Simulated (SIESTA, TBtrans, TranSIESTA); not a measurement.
# Green-function transport: 2 W atoms in a Ga chain, part 3 of 4

Wanted: T(E) and the current-voltage curve of 2 W atoms in a Ga chain. The current runs along the third cell vector; the first and last atoms are layers of the leads.

SIESTA 5.4.2, TranSIESTA 5.4.2 and TBtrans 5.4.2; PBEsol, numerical atomic orbitals (DZP), PseudoDojo norm-conserving files converted to PSML; Green functions with half-infinite leads (the session's first sound run).

So far, transmission at the Fermi level: step 4 (transmission at zero bias) 2.90. Also open channels of the lead: step 4 3.00.

## 6. Transmission and current under bias, case first run, bias 0.1 V

This step: PBEsol, numerical atomic orbitals (DZP), PseudoDojo norm-conserving files converted to PSML; open system by non-equilibrium Green functions (TBtrans 5.4.2).

The transmission is formed anew from the Hamiltonian under bias, and the current is its integral weighted by the difference of the leads' Fermi functions.

TBT.fdf

```
TS.Voltage 0.1 eV
%block TBT.k
  1 0 0 0.0
  0 1 0 0.0
  0 0 1 0.0
%endblock TBT.k
%block TBT.Contour.line
  from -2.0125 eV to 2.0125 eV
  delta 0.025 eV
  method mid-rule
%endblock TBT.Contour.line
TBT.T.Bulk true
TBT.DOS.Gf true
TBT.T.Eig 3
TBT.Elecs.Eta 0.0001 eV
TBT.DOS.A true
TBT.Current.Orb true
%include DEV.fdf
```

Started as:

```bash
$ OMP_NUM_THREADS=1 mpirun -n 4 tbtrans TBT.fdf > main.tbt0.1.out
```

The log of the run:

```text
[set-up: chosen lines alone; mixer, timer, moment and ruler lines and repeats of a warning are left out throughout]
                           *  WELCOME TO TBtrans  *
reinit: Reading from file TBT.fdf
reinit: System Label: DEV
tbt: Number of transport k-points = 1
tbt: Electronic temperature (reference)             =  300.0000 K
tbt: Voltage                                        =    0.1000 Volts
tbt:           >> Electrodes <<
tbt: >> Left
tbt:   Chemical shift                               =    0.050000 eV
tbt:   Electronic temperature                       =  300.000000 K
tbt:   Electrode self-energy imaginary Eta          =  0.1000E-03 eV
tbt: >> Right
tbt:   Chemical shift                               =   -0.050000 eV
tbt:   Electronic temperature                       =  300.000000 K
tbt:   Electrode self-energy imaginary Eta          =  0.1000E-03 eV
ts:              >> TBtrans contour <<
 Left principal cell is extending out with 64 elements:
    Atom 3 connects with atom 1
    Orbital 52 connects with orbital 16
    Hamiltonian value: |H(52,124)|@R=2 =  0.933E-12 eV
    Overlap          :  S(52,124)|@R=2 =   0.00
 Right principal cell is extending out with 64 elements:
    Atom 1 connects with atom 3
    Orbital 16 connects with orbital 52
    Hamiltonian value: |H(16,214)|@R=-2 =  0.933E-12 eV
    Overlap          :  S(16,214)|@R=-2 =   0.00
Region (6): [A]-device
  [ 4 -- 9 ]
  [ 1 -- 3 ]
  [ 4 -- 6 ]
  [ 10 -- 12 ]
  [ 7 -- 9 ]
Region (2): [TRI] device region
tbt: [memory] sum of electrode and sparse: 1.102 MB
tbt: Estimated file size of DEV.TBT.nc: 6.051 MB
[...]
Currents (ensure entire Fermi function window):
Left -> Right, V [V] / I [A]: 0.100000     V / 0.111260E-04 A
Left -> Right, V [V] / P [W]: 0.100000     V / -.550561E-06 W
```

Run time: 1.7 s. Hardware: 4 MPI ranks of Arm Neoverse V1, shared host; peak memory 0.19 GiB.

Numbers from this step:

```yaml
transmission_at_the_fermi_level: 2.877
current: 2.23e-5 A, both spins
```

One spin; bias 0.1 V; set to 0 where a lead has no channel. Table of transmission by energy, zero at the mean Fermi level:

energy (eV), transmission and a bar:
```
   -2.000       0.75 ########
   -1.800       0.81 ########
   -1.600       0.91 #########
   -1.575       0.93 #########
   -1.400       0.00 
   -1.200       0.75 ########
   -1.000       0.82 ########
   -0.800       0.87 #########
   -0.600       0.90 #########
   -0.400       0.93 #########
   -0.200       0.97 ##########
    0.000       2.88 #############################
    0.200       2.91 #############################
    0.400       2.94 ##############################
    0.600       2.97 ##############################
    0.725       2.98 ##############################
    0.800       2.97 ##############################
    1.000       2.25 #######################
    1.200       2.57 ##########################
    1.250       2.59 ##########################
    1.400       2.50 #########################
    1.600       2.26 #######################
    1.800       1.99 ####################
    2.000       1.73 #################
```

The current is 22.3 μA for both spins, so I/V is 2.87 G0. TBtrans prints one spin, half of that. By hand: Landauer's sum over the window from -0.05 to 0.05 eV: T at five even points is 2.86, 2.87, 2.88, 2.88, 2.89, Simpson's rule gives a mean of 2.88, and I ≈ 77.48 µS × 2.88 × 0.1 V = 22.3 μA, with sharp Fermi edges.

## 7. Self-consistent junction under bias, case first run, bias 0.2 V

This step: PBEsol, numerical atomic orbitals (DZP), PseudoDojo norm-conserving files converted to PSML; open system by non-equilibrium Green functions (TranSIESTA 5.4.2).

The bias moves on to 0.2 V from the last converged density.

DEV.fdf

```
SystemLabel DEV
NumberOfAtoms 12
NumberOfSpecies 2
%block ChemicalSpeciesLabel
  1 31 Ga
  2 74 W
%endblock ChemicalSpeciesLabel
LatticeConstant 1.0 Ang
%block LatticeVectors
  9.000000 0.000000 0.000000
  0.000000 9.000000 0.000000
  0.000000 0.000000 29.901000
%endblock LatticeVectors
AtomicCoordinatesFormat Ang
%block AtomicCoordinatesAndAtomicSpecies
  4.500000 4.500000 1.275000 1
  4.500000 4.500000 3.825000 1
  4.500000 4.500000 6.375000 1
  4.500000 4.500000 8.925000 1
  4.500000 4.500000 11.475000 1
  4.500000 4.500000 13.825500 2
  4.500000 4.500000 16.075500 2
  4.500000 4.500000 18.426000 1
  4.500000 4.500000 20.976000 1
  4.500000 4.500000 23.526000 1
  4.500000 4.500000 26.076000 1
  4.500000 4.500000 28.626000 1
%endblock AtomicCoordinatesAndAtomicSpecies
XC.Functional GGA
XC.Authors PBEsol
PAO.BasisSize DZP
PAO.EnergyShift 0.01 Ry
PAO.SplitNorm 0.15
Mesh.Cutoff 300 Ry
ElectronicTemperature 300 K
Spin non-polarized
MaxSCFIterations 120
SCF.MustConverge true
SCF.DM.Tolerance 0.002
SCF.H.Tolerance 0.03 eV
TS.SCF.DM.Tolerance 0.0001
TS.SCF.H.Tolerance 3.675e-04 Ry
SCF.Mixer.Method Pulay
SCF.Mixer.Weight 0.1
SCF.Mixer.History 4
WriteMullikenPop 1
%block kgrid.MonkhorstPack
  1 0 0 0.0
  0 1 0 0.0
  0 0 6 0.0
%endblock kgrid.MonkhorstPack
%block TS.Elecs
  Left
  Right
%endblock TS.Elecs
%block TS.Elec.Left
  HS ELEC.TSHS
  DM-init bulk
  chemical-potential Left
  semi-inf-direction -A3
  electrode-position 1
  bulk true
  Eta 0.0001 eV
  Out-of-core true
  tbt.Out-of-core false
%endblock TS.Elec.Left
%block TS.Elec.Right
  HS ELEC.TSHS
  DM-init bulk
  chemical-potential Right
  semi-inf-direction +A3
  electrode-position end -1
  bulk true
  Eta 0.0001 eV
  Out-of-core true
  tbt.Out-of-core false
%endblock TS.Elec.Right
%block TS.ChemPots
  Left
  Right
%endblock TS.ChemPots
%block TS.ChemPot.Left
  mu V/2
  contour.eq
    begin
      C-Left
      T-Left
    end
%endblock TS.ChemPot.Left
%block TS.Contour.C-Left
  part circle
  from -100.0 eV + V/2 to -10 kT + V/2
  points 40
  method g-legendre
%endblock TS.Contour.C-Left
%block TS.Contour.T-Left
  part tail
  from prev to inf
  points 10
  method g-fermi
%endblock TS.Contour.T-Left
%block TS.ChemPot.Right
  mu -V/2
  contour.eq
    begin
      C-Right
      T-Right
    end
%endblock TS.ChemPot.Right
%block TS.Contour.C-Right
  part circle
  from -100.0 eV - V/2 to -10 kT - V/2
  points 40
  method g-legendre
%endblock TS.Contour.C-Right
%block TS.Contour.T-Right
  part tail
  from prev to inf
  points 10
  method g-fermi
%endblock TS.Contour.T-Right
TS.Elecs.Neglect.Principal true
TS.Contours.Eq.Pole 2.5 eV
%block TS.Contours.nEq
  neq
%endblock TS.Contours.nEq
%block TS.Contour.nEq.neq
  part line
  from -|V|/2 - 5 kT to |V|/2 + 5 kT
  delta 0.02 eV
  method mid-rule
%endblock TS.Contour.nEq.neq
SaveElectrostaticPotential true
DM.UseSaveDM true
SolutionMethod transiesta
TS.Voltage 0.2 eV
TS.SCF.dQ.Converge false
TS.Contours.nEq.Eta 0.005 eV
```

Started as:

```bash
$ OMP_NUM_THREADS=1 mpirun -n 4 siesta DEV.fdf > main.scf0.2.out
```

The log of the run:

```text
[...]
initatomlists: Number of atoms, orbitals, and projectors:     12   218   244
siesta: k-grid: Number of k-points = 4
ts: Voltage                                         =    0.2000 Volts
Attempting to read DM, EDM from TSDE file... Succeeded...
InitMesh: MESH = 96 x 96 x 320 = 2949120
[...]
iscf     Eharris(eV)        E_KS(eV)     FreeEng(eV)     dDmax    Ef(eV) dHmax(eV)
[...]
ts-scf:   21   -28879.212654   -28879.213948   -28879.213948  0.000116 -3.780080  0.005363
ts-q:    79.194    38.178     0.787    38.178     0.827 -0.147E-01
[...]
ts-q:    79.194    38.178     0.787    38.178     0.827 -0.147E-01
ts-scf:   24   -28879.214546   -28879.213446   -28879.213446  0.000081 -3.780080  0.000778
[...]
SCF Convergence by DM+H criterion
max |DM_out - DM_in|         :     0.0000812341
max |H_out - H_in|      (eV) :     0.0007782225
     Q(TS) - Q(dev)          :    -0.0147152743
SCF cycle converged after 24 iterations
Total charge                  [Q]  :    157.98528
Excess charge                [dQ]  : -1.47153E-02
siesta:         Total =  -24858.698128
siesta:         Fermi =      -3.780080
dhscf: Vacuum level (max, mean) =    0.086764   -0.007395 eV
Job completed
```

It took 31 s on 4 MPI ranks; peak memory 1.2 GiB.

Electrostatic, mean over the points within 1.5 Å of the atoms' projections. Potential energy less that at 0 V, bias 0.2 V against z:

```csv
z (Å),"potential energy less that at 0 V, bias 0.2 V (eV)"
0,0.100
1,0.0932
2,0.0860
3,0.0793
4,0.0748
5,0.0770
6,0.0981
7,0.0985
8,-0.0142
9,-0.0865
10,-0.0471
11,0.0159
12,0.0259
13,-0.00903
14,-0.108
15,-0.0370
16,-0.107
17,-3.5e-4
18,0.0156
19,0.00164
20,5.1e-4
21,-0.00881
22,-0.0592
23,-0.110
24,-0.0983
25,-0.0854
26,-0.0829
27,-0.0849
28,-0.0892
29,-0.0947
```

The open region is not held to a fixed charge; it ends 0.015 electron under neutrality, which is small. Over a third of the bias falls in the electrode layers or within 2 Å of them; a longer scattering region was not tried.

## 8. Transmission and current under bias, case first run, bias 0.2 V

This step: PBEsol, numerical atomic orbitals (DZP), PseudoDojo norm-conserving files converted to PSML; open system by non-equilibrium Green functions (TBtrans 5.4.2).

TBT.fdf, as its differences from that of step 6:

```diff
@@ -1,2 +1,2 @@
-TS.Voltage 0.1 eV
+TS.Voltage 0.2 eV
 %block TBT.k
```

Started as:

```bash
$ OMP_NUM_THREADS=1 mpirun -n 4 tbtrans TBT.fdf > main.tbt0.2.out
```

The log of the run:

```text
[set-up: chosen lines alone; mixer, timer, moment and ruler lines and repeats of a warning are left out throughout]
                           *  WELCOME TO TBtrans  *
reinit: Reading from file TBT.fdf
reinit: System Label: DEV
tbt: Number of transport k-points = 1
tbt: Electronic temperature (reference)             =  300.0000 K
tbt: Voltage                                        =    0.2000 Volts
tbt:           >> Electrodes <<
tbt: >> Left
tbt:   Chemical shift                               =    0.100000 eV
tbt:   Electronic temperature                       =  300.000000 K
[...]
Overlap          :  S(52,124)|@R=2 =   0.00
 Right principal cell is extending out with 64 elements:
    Atom 1 connects with atom 3
    Orbital 16 connects with orbital 52
    Hamiltonian value: |H(16,214)|@R=-2 =  0.933E-12 eV
    Overlap          :  S(16,214)|@R=-2 =   0.00
Region (6): [A]-device
  [ 4 -- 9 ]
  [ 1 -- 3 ]
  [ 4 -- 6 ]
  [ 10 -- 12 ]
  [ 7 -- 9 ]
Region (2): [TRI] device region
tbt: [memory] sum of electrode and sparse: 1.102 MB
tbt: Estimated file size of DEV.TBT.nc: 6.051 MB
[...]
Currents (ensure entire Fermi function window):
Left -> Right, V [V] / I [A]: 0.200000     V / 0.211883E-04 A
Left -> Right, V [V] / P [W]: 0.200000     V / -.200206E-05 W
```

Wall time 1.7 s (4 MPI ranks); peak memory 0.19 GiB.

One spin; bias 0.2 V; set to 0 where a lead has no channel. The transmission by energy, zero at the mean Fermi level:

```csv
energy (eV),transmission
-2.000,0.762
-1.900,0.786
-1.800,0.817
-1.700,0.864
-1.625,0.918
-1.600,0.0429
-1.500,0.528
-1.425,0.735
-1.400,0.0213
-1.300,0.533
-1.200,0.751
-1.100,0.800
-1.000,0.830
-0.900,0.853
-0.800,0.873
-0.700,0.890
-0.600,0.906
-0.500,0.920
-0.400,0.933
-0.300,0.945
-0.200,0.959
-0.100,2.58
0.000,2.81
0.100,2.89
0.200,2.93
0.300,2.95
0.400,2.95
0.500,2.96
0.600,2.96
0.700,2.97
0.800,2.95
0.900,2.80
1.000,1.99
1.100,2.47
1.200,2.62
1.225,2.62
1.300,2.60
1.400,2.51
1.500,2.40
1.600,2.26
1.700,2.11
1.800,1.97
1.900,1.83
2.000,1.70
```

The current is 42.4 μA for both spins, so I/V is 2.73 G0. TBtrans prints one spin, half of that.

## 9. Self-consistent junction under bias, case first run, bias 0.4 V

This step: PBEsol, numerical atomic orbitals (DZP), PseudoDojo norm-conserving files converted to PSML; open system by non-equilibrium Green functions (TranSIESTA 5.4.2).

The bias moves on to 0.4 V from the last converged density.

DEV.fdf, as its differences from that of step 7:

```diff
@@ -135,3 +135,3 @@
 SolutionMethod transiesta
-TS.Voltage 0.2 eV
+TS.Voltage 0.4 eV
 TS.SCF.dQ.Converge false
```

Started as:

```bash
$ OMP_NUM_THREADS=1 mpirun -n 4 siesta DEV.fdf > main.scf0.4.out
```

The log of the run:

```text
[...]
initatomlists: Number of atoms, orbitals, and projectors:     12   218   244
siesta: k-grid: Number of k-points = 4
ts: Voltage                                         =    0.4000 Volts
Attempting to read DM, EDM from TSDE file... Succeeded...
InitMesh: MESH = 96 x 96 x 320 = 2949120
[...]
iscf     Eharris(eV)        E_KS(eV)     FreeEng(eV)     dDmax    Ef(eV) dHmax(eV)
[...]
ts-scf:   36   -28879.110940   -28879.110638   -28879.110638  0.000208 -3.780080  0.006326
ts-q:    79.217    38.178     0.741    38.178     0.818 -0.464E-01
[...]
ts-q:    79.217    38.178     0.741    38.178     0.818 -0.464E-01
ts-scf:   39   -28879.109357   -28879.108870   -28879.108870  0.000045 -3.780080  0.001912
[...]
SCF Convergence by DM+H criterion
max |DM_out - DM_in|         :     0.0000451549
max |H_out - H_in|      (eV) :     0.0019121093
     Q(TS) - Q(dev)          :    -0.0464329882
SCF cycle converged after 39 iterations
Total charge                  [Q]  :    157.95357
Excess charge                [dQ]  : -4.64330E-02
siesta:         Total =  -24858.593551
siesta:         Fermi =      -3.780080
dhscf: Vacuum level (max, mean) =    0.186694   -0.060110 eV
Job completed
```

It took 46 s on 4 MPI ranks; peak memory 1.1 GiB.

Electrostatic, mean over the points within 1.5 Å of the atoms' projections. Potential energy less that at 0 V, bias 0.4 V against z:

```csv
z (Å),"potential energy less that at 0 V, bias 0.4 V (eV)"
0,0.201
1,0.184
2,0.166
3,0.147
4,0.134
5,0.137
6,0.191
7,0.184
8,-0.120
9,-0.331
10,-0.230
11,-0.0892
12,-0.0543
13,-0.0835
14,-0.222
15,-0.0973
16,-0.221
17,-0.0669
18,-0.0362
19,-0.0562
20,-0.0713
21,-0.107
22,-0.163
23,-0.220
24,-0.198
25,-0.175
26,-0.168
27,-0.170
28,-0.177
29,-0.188
```

The open region is not held to a fixed charge; it ends 0.046 electron under neutrality, which can shift levels. The potential overshoots the leads' levels inside the junction.

## 10. Transmission and current under bias, case first run, bias 0.4 V

This step: PBEsol, numerical atomic orbitals (DZP), PseudoDojo norm-conserving files converted to PSML; open system by non-equilibrium Green functions (TBtrans 5.4.2).

TBT.fdf, as its differences from that of step 8:

```diff
@@ -1,2 +1,2 @@
-TS.Voltage 0.2 eV
+TS.Voltage 0.4 eV
 %block TBT.k
```

Started as:

```bash
$ OMP_NUM_THREADS=1 mpirun -n 4 tbtrans TBT.fdf > main.tbt0.4.out
```

The log of the run:

```text
[set-up: chosen lines alone; mixer, timer, moment and ruler lines and repeats of a warning are left out throughout]
                           *  WELCOME TO TBtrans  *
reinit: Reading from file TBT.fdf
reinit: System Label: DEV
tbt: Number of transport k-points = 1
tbt: Electronic temperature (reference)             =  300.0000 K
tbt: Voltage                                        =    0.4000 Volts
tbt:           >> Electrodes <<
tbt: >> Left
tbt:   Chemical shift                               =    0.200000 eV
tbt:   Electronic temperature                       =  300.000000 K
[...]
Overlap          :  S(52,124)|@R=2 =   0.00
 Right principal cell is extending out with 64 elements:
    Atom 1 connects with atom 3
    Orbital 16 connects with orbital 52
    Hamiltonian value: |H(16,214)|@R=-2 =  0.933E-12 eV
    Overlap          :  S(16,214)|@R=-2 =   0.00
Region (6): [A]-device
  [ 4 -- 9 ]
  [ 1 -- 3 ]
  [ 4 -- 6 ]
  [ 10 -- 12 ]
  [ 7 -- 9 ]
Region (2): [TRI] device region
tbt: [memory] sum of electrode and sparse: 1.102 MB
tbt: Estimated file size of DEV.TBT.nc: 6.051 MB
[...]
Currents (ensure entire Fermi function window):
Left -> Right, V [V] / I [A]: 0.400000     V / 0.308967E-04 A
Left -> Right, V [V] / P [W]: 0.400000     V / -.463254E-05 W
```

It took 1.6 s on 4 MPI ranks; peak memory 0.2 GiB.

One spin; bias 0.4 V; set to 0 where a lead has no channel. Table of transmission by energy, zero at the mean Fermi level:

```csv
energy (eV),transmission
-2.000,0.781
-1.900,0.809
-1.800,0.854
-1.725,0.909
-1.700,0.0422
-1.600,0.507
-1.500,0.560
-1.400,0.767
-1.375,0.769
-1.300,0.0198
-1.200,0.635
-1.100,0.816
-1.000,0.850
-0.900,0.871
-0.800,0.888
-0.700,0.904
-0.600,0.918
-0.500,0.930
-0.400,0.942
-0.300,0.953
-0.200,0.963
-0.100,0.971
0.000,2.37
0.100,2.85
0.200,2.97
0.275,2.99
0.300,2.98
0.400,2.96
0.500,2.94
0.600,2.93
0.700,2.92
0.800,2.81
0.900,2.04
1.000,2.45
1.100,2.66
1.150,2.68
1.200,2.67
1.300,2.60
1.400,2.48
1.500,2.33
1.600,2.16
1.700,2.00
1.800,1.84
1.900,1.69
2.000,1.56
```

The current is 61.8 μA for both spins, so I/V is 1.99 G0. TBtrans prints one spin, half of that. It rests on the potential of the step before, which overshoots the leads' levels, so it shares that doubt.

## 11. Transmission and current under bias, case first run, bias 0.7 V

The self-consistent run for this step, of the same form as before, is left out; it ended after 38 cycles with 0.087 electron out of balance. Its potential overshoots the leads' levels.

TBT.fdf, as its differences from that of step 10:

```diff
@@ -1,2 +1,2 @@
-TS.Voltage 0.4 eV
+TS.Voltage 0.7 eV
 %block TBT.k
```

Started as:

```bash
$ OMP_NUM_THREADS=1 mpirun -n 4 tbtrans TBT.fdf > main.tbt0.7.out
```

The log of the run:

```text
[set-up: chosen lines alone; mixer, timer, moment and ruler lines and repeats of a warning are left out throughout]
                           *  WELCOME TO TBtrans  *
reinit: Reading from file TBT.fdf
reinit: System Label: DEV
tbt: Number of transport k-points = 1
tbt: Electronic temperature (reference)             =  300.0000 K
tbt: Voltage                                        =    0.7000 Volts
tbt:           >> Electrodes <<
tbt: >> Left
tbt:   Chemical shift                               =    0.350000 eV
tbt:   Electronic temperature                       =  300.000000 K
[...]
Overlap          :  S(52,124)|@R=2 =   0.00
 Right principal cell is extending out with 64 elements:
    Atom 1 connects with atom 3
    Orbital 16 connects with orbital 52
    Hamiltonian value: |H(16,214)|@R=-2 =  0.933E-12 eV
    Overlap          :  S(16,214)|@R=-2 =   0.00
Region (6): [A]-device
  [ 4 -- 9 ]
  [ 1 -- 3 ]
  [ 4 -- 6 ]
  [ 10 -- 12 ]
  [ 7 -- 9 ]
Region (2): [TRI] device region
tbt: [memory] sum of electrode and sparse: 1.102 MB
tbt: Estimated file size of DEV.TBT.nc: 6.051 MB
[...]
Currents (ensure entire Fermi function window):
Left -> Right, V [V] / I [A]: 0.700000     V / 0.419170E-04 A
Left -> Right, V [V] / P [W]: 0.700000     V / -.109006E-04 W
```

It took 1.7 s on 4 MPI ranks; peak memory 0.2 GiB.

One spin; bias 0.7 V; set to 0 where a lead has no channel. Table of transmission by energy, zero at the mean Fermi level:

```csv
energy (eV),transmission
-2.000,0.821
-1.875,0.905
-1.800,0
-1.600,0.726
-1.400,0.792
-1.325,0.799
-1.200,0.751
-1.000,0.877
-0.800,0.914
-0.600,0.935
-0.400,0.955
-0.200,0.971
0.000,0.983
0.200,2.70
0.400,2.78
0.550,2.80
0.600,2.79
0.800,2.07
1.000,2.73
1.025,2.73
1.200,2.61
1.400,2.27
1.600,1.90
1.800,1.59
2.000,1.36
```

The current is 83.8 μA for both spins, so I/V is 1.55 G0. TBtrans prints one spin, half of that. It rests on the potential of the step before, which overshoots the leads' levels, so it shares that doubt.

## 12. The I-V curve, case first run

This step: PBEsol, numerical atomic orbitals (DZP), PseudoDojo norm-conserving files converted to PSML; open system by non-equilibrium Green functions (SIESTA post-processed).

The currents of all voltages are gathered, beside the estimate that a fixed zero-bias T(E) would give.

The current through one cell, both spins by bias:

```csv
bias (V),self-consistent (μA),from the zero-bias transmission (μA)
0.000,0,0
0.100,22.3,22.4
0.200,42.4,44.9
0.400,61.8,88.8
0.700,83.8,140
```

(Part 3 of 4 ends here.)

[Logs are printed without paths, hosts, clocks, repeated set-up lines and the standing remarks that a program may print on its own settings, such as how far it seeks lower states.]

[Hosts, paths, dates, database ids (printed as entryN), source tags and the programs' standing remarks are cut or masked in the printed files.]

[The hand estimate by Mott's formula is printed only where it lies within 25 % of the full integral.]
